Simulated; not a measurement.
**How much does Pd in Ag(111), 2x2 scatter?**

Aim: the resistance that Pd in Ag(111), 2x2 adds to the host.

Method: plane-wave DFT, PBE, PAW files; ballistic transport by layer matching (Landauer), zero bias; PAW set soft_1, in the first sound run; inputs show where later runs differ.

This is a report of a sequence of runs, with most program output left out.

## 1. The starting structure

The cell holds 44 atoms: 43 Ag and 1 Pd. Its edges and angles: a = 5.779 Å, b = 5.779 Å, c = 26.004 Å, α = 86.8°, β = 93.2°, γ = 120.0°. It derives from Ag. Regions: lead, 24 atoms (24 Ag); scattering region, 20 atoms (19 Ag and 1 Pd). The structure is stacked along c, and the current runs across the ab planes.

## 2. Transmission at ideal sites

The defect sits in one plane of the supercell, all atoms on ideal sites; the layers about the cell's end are the lead. The mesh across the current, 10×10, is finer than the density's, because channels open and close sharply across the zone. Energies from -0.1 to 0.1 eV in steps of 0.05 eV are too few for the program's thermal sum, so it prints no conductance; for a metal the transmission near the Fermi level serves, at a fraction of the cost.

input.yaml

```yaml
crystal:
  lattice:
    - [5.7787594586, 0.0, 0.0]
    - [-2.8893797293, 5.0045524935, 0.0]
    - [-1.4446898646, 0.8340920822, 25.9508553696]
  atoms:
    - { symbol: Ag, position: [0.0075757576, 0.9924242424, 0.0454545455] }
    - { symbol: Ag, position: [0.0075757576, 0.4924242424, 0.0454545455] }
    - { symbol: Ag, position: [0.5075757576, 0.9924242424, 0.0454545455] }
    - { symbol: Ag, position: [0.5075757576, 0.4924242424, 0.0454545455] }
    - { symbol: Ag, position: [0.1893939394, 0.3106060606, 0.1363636364] }
    - { symbol: Ag, position: [0.1893939394, 0.8106060606, 0.1363636364] }
    - { symbol: Ag, position: [0.6893939394, 0.3106060606, 0.1363636364] }
    - { symbol: Ag, position: [0.6893939394, 0.8106060606, 0.1363636364] }
[... 32 atom lines left out ...]
    - { symbol: Ag, position: [0.3257575758, 0.1742424242, 0.9545454545] }
    - { symbol: Ag, position: [0.3257575758, 0.6742424242, 0.9545454545] }
    - { symbol: Ag, position: [0.8257575758, 0.1742424242, 0.9545454545] }
    - { symbol: Ag, position: [0.8257575758, 0.6742424242, 0.9545454545] }
kpoints:
  mp_grid: { grid: [4, 4, 1] }
hamiltonian:
  xc: pbe
  pseudopotentials: { kind: paw, paw: { folder: soft_1 } }
scf:
  occupations: { method: fermi_dirac, width: 0.1 }
output:
  transmission: { leads: [[0, 4]], kmesh: [10, 10], e_range: [-0.1, 0.1], de: 0.05 }
  write_potential: true
  write_density: true
  volumetric_format: npy
  elf: true
```

Run with:

```sh
$ dft run input.yaml --threads 4 --pin off --max-ram 15360MiB --backend cpu --events-out ev --progress --plain --runs-dir out
```

Elapsed: 8.1 min, on 4 threads of Arm Neoverse V1, shared host; peak memory 6.3 GiB; 30 min of CPU time.

This run has no spin polarisation although its electron count is odd.

Numbers from this step:

* free energy: -333368.6677 eV
* energy at zero smearing: -333368.3993 eV
* Fermi energy: 17.16 eV
* cell area: 28.92 Å²
* transmission per spin nearest the Fermi level: 3.017
* open channels per spin nearest the Fermi level: 3.21
* step of the lead's potential: 9.1 meV

Per spin. Table of transmission, zone mean by energy, zero at the Fermi level:

```csv
energy (eV),"transmission, zone mean"
-0.1000,3.00
-0.0500,3.00
0.0000,3.02
0.0500,3.02
0.1000,3.03
```

Per spin. The open channels, zone mean, lead stays at 3.21 for energy from -0.1 to 0.1 eV.

Transmission over k1 and k2. At 0.0000 eV from the Fermi level.

Ten even steps from '_' (2.89) to '@' (3.72):
```
__..______..________
____==____==________
______@@__@@________
____________________
__..==@@______@@==..
____________________
__________@@__@@____
__________==____==__
__________..______..
____________________
```
Columns: k1 (b1) from -0.5 to 0.4; rows upwards: k2 (b2) from -0.5 to 0.4.

Open channels over k1 and k2. At 0.0000 eV from the Fermi level.

Values, 10 rows by 10 columns:
```
3.00 4.00 3.00 3.00 3.00 4.00 3.00 3.00 3.00 3.00
3.00 3.00 4.00 3.00 3.00 4.00 3.00 3.00 3.00 3.00
3.00 3.00 3.00 4.00 3.00 4.00 3.00 3.00 3.00 3.00
3.00 3.00 3.00 3.00 3.00 3.00 3.00 3.00 3.00 3.00
4.00 4.00 4.00 4.00 3.00 3.00 3.00 4.00 4.00 4.00
3.00 3.00 3.00 3.00 3.00 3.00 3.00 3.00 3.00 3.00
3.00 3.00 3.00 3.00 3.00 4.00 3.00 4.00 3.00 3.00
3.00 3.00 3.00 3.00 3.00 4.00 3.00 3.00 4.00 3.00
3.00 3.00 3.00 3.00 3.00 4.00 3.00 3.00 3.00 4.00
4.00 3.00 3.00 3.00 3.00 4.00 3.00 3.00 3.00 3.00
```
Columns: k1 (b1) from -0.5 to 0.4; rows upwards: k2 (b2) from -0.5 to 0.4.

ELF in the ca plane at fractional y = 0.083, with atoms of Pd and Ag within 0.2 Å of it. It is the smooth field of the valence electrons, not physical close to the nuclei.

Values, 8 rows by 16 columns, each cell a mean:
```
0.18 0.32 0.50 0.20 0.19 0.17 0.17 0.19 0.32 0.65 0.26 0.18 0.17 0.17 0.19 0.25
0.18 0.35 0.52 0.20 0.20 0.17 0.17 0.18 0.24 0.39 0.19 0.20 0.18 0.23 0.31 0.18
0.17 0.20 0.23 0.19 0.37 0.22 0.22 0.24 0.17 0.19 0.17 0.27 0.20 0.27 0.35 0.18
0.17 0.18 0.21 0.19 0.34 0.21 0.19 0.19 0.24 0.37 0.22 0.19 0.17 0.18 0.20 0.24
0.18 0.31 0.49 0.20 0.19 0.16 0.16 0.19 0.32 0.30 0.28 0.18 0.16 0.17 0.19 0.25
0.18 0.35 0.52 0.20 0.20 0.17 0.17 0.18 0.27 0.38 0.21 0.20 0.18 0.23 0.31 0.18
0.17 0.20 0.23 0.19 0.37 0.22 0.22 0.24 0.18 0.19 0.17 0.27 0.20 0.27 0.35 0.18
0.17 0.18 0.21 0.18 0.34 0.21 0.19 0.20 0.22 0.37 0.20 0.19 0.17 0.18 0.20 0.24
```
Columns run along c (16.0 Å, from fractional 0.15 to 0.76 of the cell), rows up along a (5.8 Å). Atoms in or near the plane, at fractional coordinates: Pd at (0.50, 0.42), Ag at (0.50, 0.92).

Electrostatic potential energy in the ca plane at fractional y = 0.083, with atoms of Pd and Ag within 0.2 Å of it. With pseudopotentials it is smooth inside the atoms' cores, unlike the true potential.

Ten even steps from '0' (-12 eV) to '9' (20 eV), each cell a mean:
```
99984001589888999999998305405999999999999971
99960230389999999999998304305999999999888984
99960130389999999999999510037998889997446898
99973002699766899977799865589986568984113799
99997557897312589854689999999975468973003899
89999999996201489754689988899986578986346897
89999878997323699877899841148998899998889983
99996324798767899999999400006999999999999971
99972010489999999999998300005999999999999972
99950240389999999999998400007999999998667986
99961010489888999988899731259987679985224899
99985224898534799865789988899985468973003799
89999888997201489754589999999975468984115898
89999999996201589865789975579987789997668985
89998657898535799988899610027999999999999971
```
Columns run along c (16.0 Å, from fractional 0.15 to 0.76 of the cell; values clipped at the 3rd and 97th percentile), rows up along a (5.8 Å). Atoms in or near the plane, at fractional coordinates: Pd at (0.50, 0.42), Ag at (0.50, 0.92).

Valence density in the ca plane at fractional y = 0.083, with atoms of Pd and Ag within 0.2 Å of it. It is the smooth field of the valence electrons, not physical close to the nuclei.

Ten steps, logarithmic in the rise over the least value, from '0' (0 e/Å³) to '9' (16 e/Å³), each cell a mean:
```
10014676311111000000001489973100000000000025
00136998510000000000001589973100000001111114
00136997410011000011101367752011110012443111
10024775311232100122210133320012321124664200
10012332112455311233310011100023431124664201
11000111012566311233310012210012321013442112
11001121112455310122211245541111110001111124
10013554211232100011101478863100000000000025
00025887410110000000001589973100000000110025
00136998510000000000001478863101110001232112
00126887411121100011111246531012221013553101
10013554211344210123210112210023331124664200
10001121012565311234310011100023321113553111
11000111012565311133210123321012211012321113
10001332111343200111101357752101100000110025
```
Columns run along c (16.0 Å, from fractional 0.15 to 0.76 of the cell), rows up along a (5.8 Å). Atoms in or near the plane, at fractional coordinates: Pd at (0.50, 0.42), Ag at (0.50, 0.92).

Over the solved energies the transmission per spin lies between 3.00 and 3.03, out of 3.21 channels of the lead on average (up to 3.21).

## 3. Resistance at ideal sites

This step: plane-wave DFT, PBE, PAW files; ballistic transport by layer matching (Landauer), zero bias; area resistance of the defect plane and resistivity an atomic per cent; PAW set soft_1.

This step gave:

```
area resistance                                                                                 : 0.07534 fΩ m²
T over the leads' mean channel count                                                            : 0.9391
resistivity per at.% scaled from this dense plane, with the factor 3/4 for isotropic scattering : 0.9581 µΩ cm
```

Averaged over the energies near the Fermi level, 93.9 % of the channels pass, which makes 0.0753 fΩ m².

By hand, with T and the leads' channels N averaged over the energies near the Fermi level: RA = A (h/2e²)(1/T − 1/N) = 28.92×10⁻²⁰ m² × 12 906 Ω × (1/3.015 − 1/3.210) = 0.0753 fΩ m². Per atomic per cent: RA × A / V_atom × 0.01 × 3/4 = 0.958 µΩ cm, with the host's V_atom = 17.06 Å³.

## 4. Relaxing the neighbours

The neighbours of the defect are let go while the lead's layers stay on their sites, since a lead must repeat to 0.01 Å.

This step: plane-wave DFT, PBE, PAW files; relaxation with the lead's layers held; PAW set soft_1.

Changes to input.yaml since step 2:

```diff
@@ -57,7 +57,6 @@
   occupations: { method: fermi_dirac, width: 0.1 }
-output:
-  transmission: { leads: [[0, 4]], kmesh: [10, 10], e_range: [-0.1, 0.1], de: 0.05 }
-  write_potential: true
-  write_density: true
-  volumetric_format: npy
-  elf: true
+relax:
+  f_tol: 0.03
+  max_steps: 40
+  constraints:
+    - { sites: [0, 1, 2, 3, 4, 5, 6, 7, 8, 9, 10, 11, 32, 33, 34, 35, 36, 37, 38, 39, 40, 41, 42, 43] }
```

Run time: 3.7 min. Hardware: 4 threads; peak memory 6.6 GiB.

Step by step:

| step | energy less that of the first step (eV) | largest force component (eV/Å) |
| --- | --- | --- |
| 1 | 0.0000 | 0.0872 |
| 2 | -0.0029 | 0.0700 |
| 3 | -0.0064 | 0.0046 |

The run keeps the 4 symmetry operations that it works with, so distortions that break them were not tested.

The atoms that moved most (Å):

```csv
atom,dx,dy,dz,length
Ag19,-0.008,-0.003,0.017,0.019
Ag18,-0.002,0.008,0.017,0.019
Ag28,0.002,-0.008,-0.017,0.019
Ag25,0.008,0.003,-0.017,0.019
Ag17,0.006,-0.004,0.016,0.018
Ag27,-0.006,0.004,-0.016,0.018
Ag14,-0.001,0.000,0.014,0.014
Ag32,0.001,0.000,-0.014,0.014
```

This step gave:

```
free energy             : -333368.6741 eV
energy at zero smearing : -333368.4053 eV
```

The largest force component on a free atom ends at 0.0046 eV/Å, under the tolerance of 0.03, after 3 steps.

## 5. Transmission after relaxation, relaxed yes

The transmission is solved again on the relaxed atoms.

This step: plane-wave DFT, PBE, PAW files; ballistic transport by layer matching (Landauer), zero bias; PAW set soft_1.

input.yaml

```yaml
crystal:
  lattice:
    - [5.7787594586, 0.0, 0.0]
    - [-2.8893797293, 5.0045524935, 0.0]
    - [-1.4446898646, 0.8340920822, 25.9508553696]
  atoms:
    - { symbol: Ag, position: [0.0075757576, 0.9924242424, 0.0454545455] }
    - { symbol: Ag, position: [0.0075757576, 0.4924242424, 0.0454545455] }
    - { symbol: Ag, position: [0.5075757576, 0.9924242424, 0.0454545455] }
    - { symbol: Ag, position: [0.5075757576, 0.4924242424, 0.0454545455] }
    - { symbol: Ag, position: [0.1893939394, 0.3106060606, 0.1363636364] }
    - { symbol: Ag, position: [0.1893939394, 0.8106060606, 0.1363636364] }
    - { symbol: Ag, position: [0.6893939394, 0.3106060606, 0.1363636364] }
    - { symbol: Ag, position: [0.6893939394, 0.8106060606, 0.1363636364] }
[... 32 atom lines left out ...]
    - { symbol: Ag, position: [0.3257575758, 0.1742424242, 0.9545454545] }
    - { symbol: Ag, position: [0.3257575758, 0.6742424242, 0.9545454545] }
    - { symbol: Ag, position: [0.8257575758, 0.1742424242, 0.9545454545] }
    - { symbol: Ag, position: [0.8257575758, 0.6742424242, 0.9545454545] }
kpoints:
  mp_grid: { grid: [4, 4, 1] }
hamiltonian:
  xc: pbe
  pseudopotentials: { kind: paw, paw: { folder: soft_1 } }
scf:
  occupations: { method: fermi_dirac, width: 0.1 }
output:
  transmission: { leads: [[0, 4]], kmesh: [8, 8], e_range: [-0.05, 0.05], de: 0.05 }
  write_potential: true
  write_density: true
  volumetric_format: npy
```

The job ended after 6.1 min (4 threads; peak memory 6.3 GiB; 21 min of CPU time).

This step gave:

```yaml
transmission_per_spin_nearest_the_fermi_level: 2.963
open_channels_per_spin_nearest_the_fermi_level: 3.234
step_of_the_lead_s_potential: 8.3 meV
```

Per spin. The transmission, zone mean by energy, zero at the Fermi level:

| energy (eV) | transmission, zone mean |
| --- | --- |
| -0.0500 | 3.09 |
| 0.0000 | 2.96 |
| 0.0500 | 3.02 |

Transmission over k1 and k2. At 0.0000 eV from the Fermi level.

Ten even steps from '_' (2.32) to '@' (3.54):
```
++**++++**++++++
++++@@++@@++++++
++++++____++++++
++**@@__++__@@**
++++++++____++++
++++++++@@++@@++
++++++++**++++**
++++++++++++++++
```
Columns: k1 (b1) from -0.5 to 0.375; rows upwards: k2 (b2) from -0.5 to 0.375.

Over the solved energies the transmission per spin lies between 2.96 and 3.09, out of 3.27 channels of the lead on average (up to 3.33).

## 6. Resistance after relaxation

This step: plane-wave DFT, PBE, PAW files; ballistic transport by layer matching (Landauer), zero bias; area resistance of the defect plane and resistivity an atomic per cent; PAW set soft_1.

This step gave:

| Property | Result |
| --- | --- |
| area resistance | 0.09050 fΩ m² |
| T over the leads' mean channel count | 0.9266 |
| resistivity per at.% scaled from this dense plane, with the factor 3/4 for isotropic scattering | 1.151 µΩ cm |

Averaged over the energies near the Fermi level, 92.7 % of the channels pass, which makes 0.0905 fΩ m², against 0.0753 on ideal sites.

## 7. Results

```
share of channels that pass, rigid                                : 0.939
area resistance, rigid                                            : 0.0753 fΩ m²
resistivity per at.% from the area resistance, times 3/4, rigid   : 0.958 µΩ cm
share of channels that pass, relaxed                              : 0.927
area resistance, relaxed                                          : 0.0905 fΩ m²
resistivity per at.% from the area resistance, times 3/4, relaxed : 1.15 µΩ cm
```

The plane of defects adds 0.090 fΩ m². Scaled to one atomic per cent that is 1.5 µΩ cm as it stands and 1.2 with the factor 3/4 for isotropic scattering on a spherical Fermi surface. These are rough estimates of the dilute value, not bounds. One Pd in each 2x2 cell reflects 7.3 % of the lead's channels. The relaxed cell differs by 20 % in resistance; between the two runs the lead's own channel count goes from 3.21 to 3.27, so sampling may have a part in it. The defects form a dense periodic sheet that scatters coherently, unlike a dilute random alloy. T and N are means over the solved energies nearest the Fermi level.

[Logs are printed without paths, hosts, clocks, repeated set-up lines and the standing remarks that a program may print on its own settings, such as how far it seeks lower states.]

[Hosts, paths, dates, database ids (printed as entryN), source tags and the programs' standing remarks are cut or masked in the printed files.]
